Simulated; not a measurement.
# Sr2C (built on the sites of a database entry of Be2C): phonon inputs changed

Wanted: the effect of changed and faulty phonon settings on Sr2C (built on the sites of a database entry of Be2C).

Main program and level: unnamed code; DFT PBEsol, scalar-relativistic, plane waves, PAW.

The structure was built from a prototype and need not be the compound's stable phase.

### 1. The starting structure

It takes space group Fm-3m (No. 225, cubic). The conventional cell has a = 6.616 Å, b = 6.616 Å, c = 6.616 Å, α = 90.00°, β = 90.00°, γ = 90.00°. Nearest to Sr lie 4 C at 2.86 Å. Nearest to C lie 8 Sr at 2.86 Å. Farther neighbours are not listed.

As a file:

```cif
data_structure
_symmetry_space_group_name_H-M 'Fm-3m'
_symmetry_Int_Tables_number 225
_cell_length_a 6.6155
_cell_length_b 6.6155
_cell_length_c 6.6155
_cell_angle_alpha 90.000
_cell_angle_beta 90.000
_cell_angle_gamma 90.000
_cell_volume 289.53
loop_
_atom_site_label
_atom_site_type_symbol
_atom_site_symmetry_multiplicity
_atom_site_Wyckoff_symbol
_atom_site_fract_x
_atom_site_fract_y
_atom_site_fract_z
_atom_site_occupancy
Sr1 Sr 8 c 0.25000 0.75000 0.75000 1
C1 C 4 a 0.00000 0.00000 0.00000 1
```

### 2. Zone-centre response

The cell comes from relaxations at this level that are not shown. The zone centre comes first: it holds the modes that light can see, as far as symmetry allows. No field response is asked, since the mesh shows no gap.

input.yaml

```yaml
crystal:
  lattice:
    - [0.0, 3.3077591482, 3.3077591482]
    - [3.3077591482, 0.0, 3.3077591482]
    - [3.3077591482, 3.3077591482, 0.0]
  atoms:
    - { symbol: Sr, position: [0.25, 0.25, 0.25] }
    - { symbol: Sr, position: [0.75, 0.75, 0.75] }
    - { symbol: C, position: [0.0, 0.0, 0.0] }
kpoints:
  mp_grid: { grid: [10, 10, 10] }
hamiltonian:
  xc: pbesol
scf:
  occupations: { method: methfessel_paxton, width: 0.15 }
output:
  eigenvalues: true
phonons:
  method: dfpt
```

Command:

```console
dft run input.yaml --threads 4 --pin off --max-ram 7168MiB --backend cpu --events-out ev --progress --plain --runs-dir out
```

Numbers of over 12 decimals in the logs are rounded to 6 here.

Output:

```text
zone centre: on kpoints.mp_grid the ground state, and the responses unless they are solved on pairs of k-points, stand on 102 of the mesh's 1000 k-points, reduced under 8 symmetry operations, with k and −k counted as one. Each operation leaves every solved displacement unchanged or reverses it
Engine: dft, aarch64-unknown-linux-gnu
Pseudopotentials: kind: paw
Pseudopotential: Sr, paw, valence charge 10, recommended cutoff 420 eV (normal), Sr.paw
Pseudopotential: C, paw, valence charge 4, recommended cutoff 420 eV (normal), C.paw
Functional definition: PBEsol
  exchange = pbesol_x
  correlation = pbesol_c
Crystal: 3 atoms, lattice volume = 72.382 Å³
Basis set: ecut = 420 eV, 1411 PW (Γ), exchange–correlation on 64×64×64 points (8 copies of the dense FFT grid, shifted against one another)
Bands: 16, of which v1, the nominal top of the filled ones, is band 12 counted from 1 (11 counted from 0)
Symmetry: 48 space group operations
k-points: 102 of 1000 (irreducible under 8 space group operations, time reversal used)
Non-local potential: Sr, projectors of the file, l = 0: 3, l = 1: 2, l = 2: 2
Non-local potential: C, projectors of the file, l = 0: 2, l = 1: 2, l = 2: 1
PAW form: soft (Blöchl's): semilocal exchange-correlation on the pseudo side does not see the compensation charge
PAW frozen core: Sr, regenerated for the run's functional, and the local potential with it (the file was generated under x = pbe(κ = 0.804, μ = 0.219515), c = pbe(β = 0.066725))
PAW frozen core: C, regenerated for the run's functional, and the local potential with it (the file was generated under x = pbe(κ = 0.804, μ = 0.219515), c = pbe(β = 0.066725))
PAW one-centre angular grid: Sr, 110 points (default); XC on 64 Gauss nodes
PAW one-centre angular grid: C, 110 points (default); XC on 64 Gauss nodes
Initial density: superposition of atomic densities (neutral atoms: chi_scale 0, normalization atom), corrected by the library's trained network
Initial wavefunctions: pseudopotential atomic-orbital guess
Functional: x = pbesol(κ = 0.804, μ = 0.123457), c = pbesol(β = 0.046)
SCF iter   1: F=—  HF=-7229.381711 eV  |F-HF|=—  |Δ(HF+E_count)|=         —  Δρ=4.96e-3  dr2=2.59e-2  ethr=1.77e-3  ⟨swp⟩=8.8  Hψ=10620  notcnv=0
preconditioner: auto → Kerker (q_TF=auto, 2.270 Å⁻¹)  [metal: Δε(μ)=0.015 eV  Ē_g=13.811 eV  σ=0.150 eV  W_gap=0.08  n_scr=14 (ndim 8)  ℏωp=19.5 eV  f_vac=0.000  D(μ)=1.77/eV (n_scr^D=14)]
SCF iter   2: F=—  HF=-7229.380183 eV  |F-HF|=—  |Δ(HF+E_count)|=   1.53e-3  S|Δr|=    0.00e0  Δρ=2.31e-3  dr2=8.08e-3  ethr=1.08e-4  ⟨swp⟩=2.0  Hψ=2737  notcnv=0
SCF iter   3: F=—  HF=-7229.380026 eV  |F-HF|=—  |Δ(HF+E_count)|=   1.57e-4  S|Δr|=    0.00e0  Δρ=1.52e-3  dr2=3.17e-3  ethr=3.37e-5  ⟨swp⟩=1.0  Hψ=1632  notcnv=0
SCF iter   4: F=—  HF=-7229.379814 eV  |F-HF|=—  |Δ(HF+E_count)|=   2.12e-4  S|Δr|=    0.00e0  Δρ=5.06e-4  dr2=4.54e-4  ethr=1.32e-5  ⟨swp⟩=1.0  Hψ=1632  notcnv=0
SCF iter   5: F=—  HF=-7229.379765 eV  |F-HF|=—  |Δ(HF+E_count)|=   4.87e-5  S|Δr|=    0.00e0  Δρ=7.90e-5  dr2=6.97e-6  ethr=1.89e-6  ⟨swp⟩=1.0  Hψ=1642  notcnv=0
SCF iter   6: F=—  HF=-7229.379769 eV  |F-HF|=—  |Δ(HF+E_count)|=   3.49e-6  S|Δr|=    0.00e0  Δρ=2.48e-5  dr2=3.81e-7  ethr=2.90e-8  ⟨swp⟩=2.5  Hψ=2780  notcnv=0
SCF iter   7: F=—  HF=-7229.379767 eV  |F-HF|=—  |Δ(HF+E_count)|=   1.61e-6  S|Δr|=    0.00e0  Δρ=3.35e-6  dr2=6.90e-9  ethr=1.59e-9  ⟨swp⟩=2.3  Hψ=2406  notcnv=0
SCF iter   8: F=—  HF=-7229.379767 eV  |F-HF|=—  |Δ(HF+E_count)|=   2.87e-9  S|Δr|=    0.00e0  Δρ=6.78e-7  dr2=3.39e-10  ethr=2.88e-11  ⟨swp⟩=2.0  Hψ=2826  notcnv=0
SCF iter   9: F=—  HF=-7229.379767 eV  |F-HF|=—  |Δ(HF+E_count)|=  2.52e-10  S|Δr|=    0.00e0  Δρ=1.35e-7  dr2=1.41e-11  ethr=1.41e-12  ⟨swp⟩=2.0  Hψ=1976  notcnv=0
SCF iter  10: F=-7229.379767 eV  HF=-7229.379767 eV  |F-HF|=9.09e-13  |Δ(HF+E_count)|=  1.00e-11  S|Δr|=    0.00e0  Δρ=1.96e-8  dr2=2.47e-13  ethr=1.00e-12  ⟨swp⟩=6.0  Hψ=7567  notcnv=0
SCF 1 converged in 10 iterations: F = -7229.379767 eV  dr2 = 2.47e-13
  greatest PAW one-centre occupation: 0.987 electrons in one spin orbital (limit 2), on the Sr atom at site 1 (counted from 0), in its partial waves of l = 0
DFPT response loops at Γ: preconditioner auto → Kerker (q_TF=auto, 2.270 Å⁻¹) (partly filled bands, converged f_vac=0.000); β = 1.00, the filter's whole step (`scf.mixing.beta` (0.50) is not read by the response loops under this deck's `scf.mixing.preconditioner`; to damp them name `kerker` or `kerker_dos`, under which they read `scf.mixing.beta`, and type it under 1.00, their step now; both keys bind the ground state too); Broyden in place of MSR1
SCF converged after 10 iterations
Stability not checked: this state was not tested for a lower state beside it, because cold or Methfessel-Paxton smearing, or corrected tetrahedra, fill the levels in a way that the test cannot read (fill_not_monotonic; see scf.lower_state_search)
Free energy (F): -7229.379767 eV
Harris-Foulkes:  -7229.379767 eV  (|F-HF|=9.09e-13)
Internal energy: -7229.382154 eV  (E = F + TS)
E sigma→0 (E₀):  -7229.380364 eV
Entropy (-TS):   0.002387 eV (0.796 meV/atom)
Fermi energy:    8.633509 eV
--- Per-component energies (eV) ---
  E_band       = -159.659244
  E_kinetic    = 575.073683
  E_local      = -1321.776419  (includes V_loc(G=0)·N_el)
  E_nonlocal   = 433.513287
  E_hartree    = 311.879426
  E_xc         = -390.533865
  E_vxc        = -381.845873  (∫ρ·V_xc dr)
  E_paw        = -5383.189784  (= ΣΔE_a)
  E_vpaw       = -88.382784  (= ΣTr[D̂ρ^β])
  E_aug_tail   = 0.000003  (compensation charges beyond the density's cutoff)
  E_ewald      = -1454.638281
  E_core_change = 0.289795  (= ΣΔE_core)
  E_smearing   = 0.002387  (= −TS)
  E_closure    = 0.000000  (closes the sum)
  Σ components = -7229.379767   (vs F -7229.379767, Δ=0.00e0)
--- Band table (eV; the first three rows and the last of 102) ---
  k-point 0: bands = [... 8 lower, 0.3573, 7.1248, 7.1248, 7.1248, 8.6399, 9.8727, 9.8727, 13.9584]
  k-point 1: bands = [... 8 lower, 0.4201, 6.9258, 7.1956, 7.1956, 9.1091, 9.9657, 9.9657, 13.5011]
  k-point 2: bands = [... 8 lower, 0.5789, 6.7187, 7.3928, 7.3928, 10.0524, 10.2363, 10.2363, 12.6993]
  k-point 101: bands = [... 8 lower, 1.0407, 7.2374, 7.8586, 8.5064, 8.7797, 11.2521, 11.3588, 12.6939]
--- Phonons (Γ-DFPT): 2 representative perturbations + reference, on 102 of 1000 k-points (Σ response iterations 6) ---
  k mesh reduced under 8 symmetry operations, with k and −k counted as one. Each operation leaves every solved displacement unchanged or reverses it
  ASR residual: 1.319e-5 → 0.000e0 eV/Å²; symmetrization residual: 6.159e-7 eV/Å²
  ASR residual per site (eV/Å²): 1.32e-5 1.32e-5 9.21e-6
  Γ frequencies (cm⁻¹): 0.00 0.00 0.00 127.59 127.59 127.59 197.90 197.90 197.90
  non-analytic LO–TO correction: not included (Born effective charges unavailable; polar crystals: no LO–TO splitting at Γ)
```

It took 7.6 s on 4 threads of Arm Neoverse V2, shared host; peak memory 0.62 GiB; 28 s of CPU time.

The column dr2 measures how far the density is from self-consistency, as an energy; F and HF (Harris–Foulkes) agree once it is small.

This step gave:

- volume per atom: 24.13 Å³
- gap on the k-mesh: 0 eV
- sum-rule residual before enforcement: 1.32e-5 eV/Å²
- point group: m-3m
- highest optical mode at the zone centre (no LO-TO term): 197.9 cm⁻¹
- lowest optical zone-centre mode: 127.6 cm⁻¹

Patterns of degenerate modes are one choice out of their space. The modes at Γ (shares of kinetic energy by element, %):

```csv
mode,frequency (cm⁻¹),symmetry,Sr %,C %
1,0.0,acoustic,94,6
2,0.0,acoustic,94,6
3,0.0,acoustic,94,6
4,127.6,T2g,100,0
5,127.6,T2g,100,0
6,127.6,T2g,100,0
7,197.9,T1u,6,94
8,197.9,T1u,6,94
9,197.9,T1u,6,94
```

Displacements in mode 5 (127.6 cm⁻¹), the largest set to 1:
```
Sr1  0.02  0.02 -1.00
Sr2 -0.02 -0.02  1.00
C3   0.00  0.00  0.00
```

Displacements in mode 7 (197.9 cm⁻¹), the largest set to 1:
```
Sr1  0.00 -0.07  0.03
Sr2  0.00 -0.07  0.03
C3   0.00  1.00 -0.51
```

Before it was imposed, the acoustic sum rule was missed by 1.3e-5 eV/Å². Small misses are needed for a sound result but don't prove that mesh and cutoff are converged. The lowest optical mode is real, 128 cm⁻¹.

### 3. Phonons on a q mesh

Stability and thermal properties need the whole zone. Linear response on a 2×2×2 q mesh gives force constants as far as a supercell of that size would.

input.yaml, as its differences from that of step 2:

```diff
@@ -19 +19,8 @@
   method: dfpt
+  qmesh: [2, 2, 2]
+  temperatures: { t_max: 1000, t_step: 50 }
+  qpath:
+    path:
+      - [[0.0, 0.0, 0.0], [0.5, 0.0, 0.5], [0.625, 0.25, 0.625]]
+      - [[0.375, 0.375, 0.75], [0.0, 0.0, 0.0], [0.5, 0.5, 0.5], [0.5, 0.25, 0.75], [0.5, 0.0, 0.5]]
+    npoints: 10
```

Output:

```text
Warning: phonons: the dynamical matrix that this run interpolates holds no multipole term above the dipole-dipole one, and a site of this crystal is no centre of inversion, so its interpolated transverse optical and acoustic branches and sound speeds can stay off near Gamma, and the density of states and the thermodynamics with them. What a run solves at a wave vector of phonons.qpoints, Gamma apart, where the deck admits one, is free of this, and under fd what a larger phonons.supercell samples
[...]
Crystal: 3 atoms, lattice volume = 72.382 Å³
Basis set: ecut = 420 eV, 1411 PW (Γ), exchange–correlation on 64×64×64 points (8 copies of the dense FFT grid, shifted against one another)
Bands: 16, of which v1, the nominal top of the filled ones, is band 12 counted from 1 (11 counted from 0)
Symmetry: 48 space group operations
k-points: 47 of 1000
[...]
SCF iter   1: F=—  HF=-7229.381660 eV  |F-HF|=—  |Δ(HF+E_count)|=         —  Δρ=4.92e-3  dr2=2.54e-2  ethr=1.77e-3  ⟨swp⟩=8.9  Hψ=4902  notcnv=0
[...]
SCF iter   9: F=-7229.379767 eV  HF=-7229.379767 eV  |F-HF|=1.82e-12  |Δ(HF+E_count)|=  1.16e-10  S|Δr|=    0.00e0  Δρ=8.44e-8  dr2=4.49e-12  ethr=1.00e-12  ⟨swp⟩=5.6  Hψ=4073  notcnv=0
SCF 1 converged in 9 iterations: F = -7229.379767 eV  dr2 = 4.49e-12
[...]
iter 1 solved again at ethr=1.43e-7 eV; its pass at ethr=3.10e-3 eV (dr2=3.44e-5 eV) is discarded
SCF iter   1: F=—  HF=-7229.379764 eV  |F-HF|=—  |Δ(HF+E_count)|=         —  Δρ=6.30e-7  dr2=1.71e-10  ethr=1.43e-7  ⟨swp⟩=4.4  Hψ=7573  notcnv=0
eigensolver tolerance schedule: the retry pair's looser diagonalisation over-reported the residual by 200659.07 of it (diagonalisation noise at an unbounded share of the residual, at the tolerance the schedule requests for it); recorded, not acted on — ethr = c·dr2/N_el stays at c = 1.0e-1
[...]
SCF iter   2: F=—  HF=-7229.379767 eV  |F-HF|=—  |Δ(HF+E_count)|=   2.52e-6  S|Δr|=    0.00e0  Δρ=4.71e-7  dr2=2.22e-10  ethr=1.00e-12  ⟨swp⟩=4.5  Hψ=2341  notcnv=0
[...]
SCF iter   4: F=-7229.379767 eV  HF=-7229.379767 eV  |F-HF|=3.64e-12  |Δ(HF+E_count)|=  3.64e-12  S|Δr|=    0.00e0  Δρ=1.39e-7  dr2=8.99e-12  ethr=1.00e-12  ⟨swp⟩=2.9  Hψ=2671  notcnv=0
SCF 2 converged in 4 iterations: F = -7229.379767 eV  dr2 = 8.99e-12
phonons: the bands overlap, so this run is a metal and interpolates without the dipole-dipole term. If the crystal is really an insulator or semiconductor, its LO-TO splitting is missing
NSCF: frozen V_eff on 47 k-points
[...]
DFPT response loops at q = (0, 0, 0) (fractional): preconditioner auto → Kerker (q_TF=auto, 2.270 Å⁻¹) (partly filled bands, converged f_vac=0.000); β = 1.00, the filter's whole step (`scf.mixing.beta` (0.50) is not read by the response loops under this deck's `scf.mixing.preconditioner`; to damp them name `kerker` or `kerker_dos`, under which they read `scf.mixing.beta`, and type it under 1.00, their step now; both keys bind the ground state too); Broyden in place of MSR1
[...]
SCF converged after 9 iterations
[...]
Free energy (F): -7229.379767 eV
[...]
Internal energy: -7229.382154 eV  (E = F + TS)
E sigma→0 (E₀):  -7229.380364 eV
Entropy (-TS):   0.002387 eV (0.796 meV/atom)
Fermi energy:    8.633509 eV
[...]
--- Band table (eV; the first three rows and the last of 47) ---
  k-point 0: bands = [... 8 lower, 0.3573, 7.1248, 7.1248, 7.1248, 8.6399, 9.8727, 9.8727, 13.9584]
  k-point 1: bands = [... 8 lower, 0.4201, 6.9258, 7.1956, 7.1956, 9.1091, 9.9657, 9.9657, 13.5011]
  k-point 2: bands = [... 8 lower, 0.5789, 6.7187, 7.3928, 7.3928, 10.0524, 10.2363, 10.2363, 12.6993]
  k-point 46: bands = [... 8 lower, 1.0407, 7.2374, 7.8586, 8.5064, 8.7797, 11.2521, 11.3588, 12.6939]
--- Phonons (Γ-DFPT): 2 representative perturbations + reference (Σ response iterations 6) ---
  ASR residual: 3.862e-5 → 0.000e0 eV/Å²; symmetrization residual: 6.437e-7 eV/Å²
  ASR residual per site (eV/Å²): 3.86e-5 3.86e-5 2.38e-5
  Γ frequencies (cm⁻¹): 0.00 0.00 0.00 127.59 127.59 127.59 197.90 197.90 197.90
--- Phonons (arbitrary-q DFPT): 3 irreducible q on the 2×2×2 mesh ---
  q = [0.0000, 0.0000, 0.0000] (star 1, of the zone-centre solve; hermiticity 4.25e-7, symmetrization 1.19e-14): -0.00 -0.00 0.00 127.59 127.59 127.59 197.90 197.90 197.90
  q = [0.0000, 0.0000, -0.5000] (star 4, 2 solved perturbations on 282 of 1000 k-point pairs; hermiticity 1.16e-5, symmetrization 2.97e-6): 96.05 99.63 99.63 116.38 116.38 125.87 191.11 191.11 319.06
  q = [0.0000, -0.5000, -0.5000] (star 3, 4 solved perturbations in 546 linear systems a pass and spin channel, the states on 171 of 1000 k-point pairs; hermiticity 1.21e-7, symmetrization 1.91e-8): -39.59 51.24 51.24 90.33 90.33 161.44 171.56 171.56 327.96
  sum rule: each row above includes the acoustic sum rule's correction from the zone centre's row sums; it moved no ω² by more than (0.73 cm⁻¹)²
  mesh force constants: q→R imaginary residual 6.33e-17; ASR residual 3.862e-5 → 0.000e0 eV/Å²; symmetrization residual 3.109e-15 eV/Å²
  interpolated dispersion: 62 rows × 9 modes
  density of states and harmonic sums: on the 16×16×16 q-mesh, interpolated from the force constants of a 2×2×2 supercell (no non-analytic term)
  largest difference from the sums on the solved wave vectors: F 1.68e-1 eV, S 2.27e-4 and C_V 5.88e-5 eV/K
  zero-point energy: 0.077711 eV/cell   skipped modes (ω ≤ 0): 16, of them read as no rigid motion or as one in doubt: 13 (6.665e-2 modes/cell left out, lowest -39.59 cm⁻¹)   left out of the sums: 7.49e-3 of the cell's modes: C_V's classical limit lies that fraction below 3 k_B per atom; for a crystal, a wire or a layer, F and S can be off by more, and a phonons.interpolated_qmesh denser along its periods is the remedy for the sampling
```

Run time: 35 s. Hardware: 4 threads; peak memory 1 GiB; 2.3 min of CPU time.

Numbers from this step:

* sum-rule residual before enforcement: 3.86e-5 eV/Å²
* lowest frequency on the path: -39.59 cm⁻¹
* highest frequency on the path or at a solved wavevector: 328 cm⁻¹
* lowest mode on the q mesh (acoustic modes at Γ apart): -39.59 cm⁻¹

Frequencies (cm⁻¹) solved at each irreducible wavevector; negative means imaginary. Frequencies by wavevector, by row:

```csv
q in reciprocal lattice units,star,mode 1,mode 2,mode 3,mode 4,mode 5,mode 6,mode 7,mode 8,mode 9
0 0 0,1,0,0,0,127.6,127.6,127.6,197.9,197.9,197.9
0 0 -0.5,4,96,99.6,99.6,116.4,116.4,125.9,191.1,191.1,319.1
0 -0.5 -0.5,3,-39.6,51.2,51.2,90.3,90.3,161.4,171.6,171.6,328
```

Symmetry leaves 3 wavevectors to solve. The lowest mode among them, the acoustic zeros apart, lies at q = (0, -0.5, -0.5) and is imaginary, 39.6i cm⁻¹, so the energy falls along it.

### 4. Test: Raman on, field off

The change under test: Raman on, field off. Against the base run the input also has no q mesh and a cap on SCF iterations.

input.yaml, the sections that differ from step 3:

```yaml
scf:
  occupations: { method: methfessel_paxton, width: 0.15 }
  max_iter: 50
phonons:
  method: dfpt
  raman: true
  dielectric: false
# crystal, kpoints, hamiltonian, output: as in step 3
```

Output:

```text
Error: invalid value for `phonons.raman`: set without dielectric: true under method: dfpt — Raman tensors are formed of the response to a field; remove raman, or set dielectric: true
```

It took 0.01 s on 4 threads; peak memory 0.15 GiB.

The program refused the input before any cycle.

The program's message: “Error: invalid value for `phonons.raman`: set without dielectric: true under method: dfpt — Raman tensors are formed of the response to a field; remove raman, or set dielectric: true”

The fault put into the input: Raman tensors without the field response.

[end of part 1 of 2]

[Logs are printed without paths, hosts, clocks, repeated set-up lines and the standing remarks that a program may print on its own settings, such as how far it seeks lower states.]

[Hosts, paths, dates, database ids (printed as entryN), source tags and the programs' standing remarks are cut or masked in the printed files.]
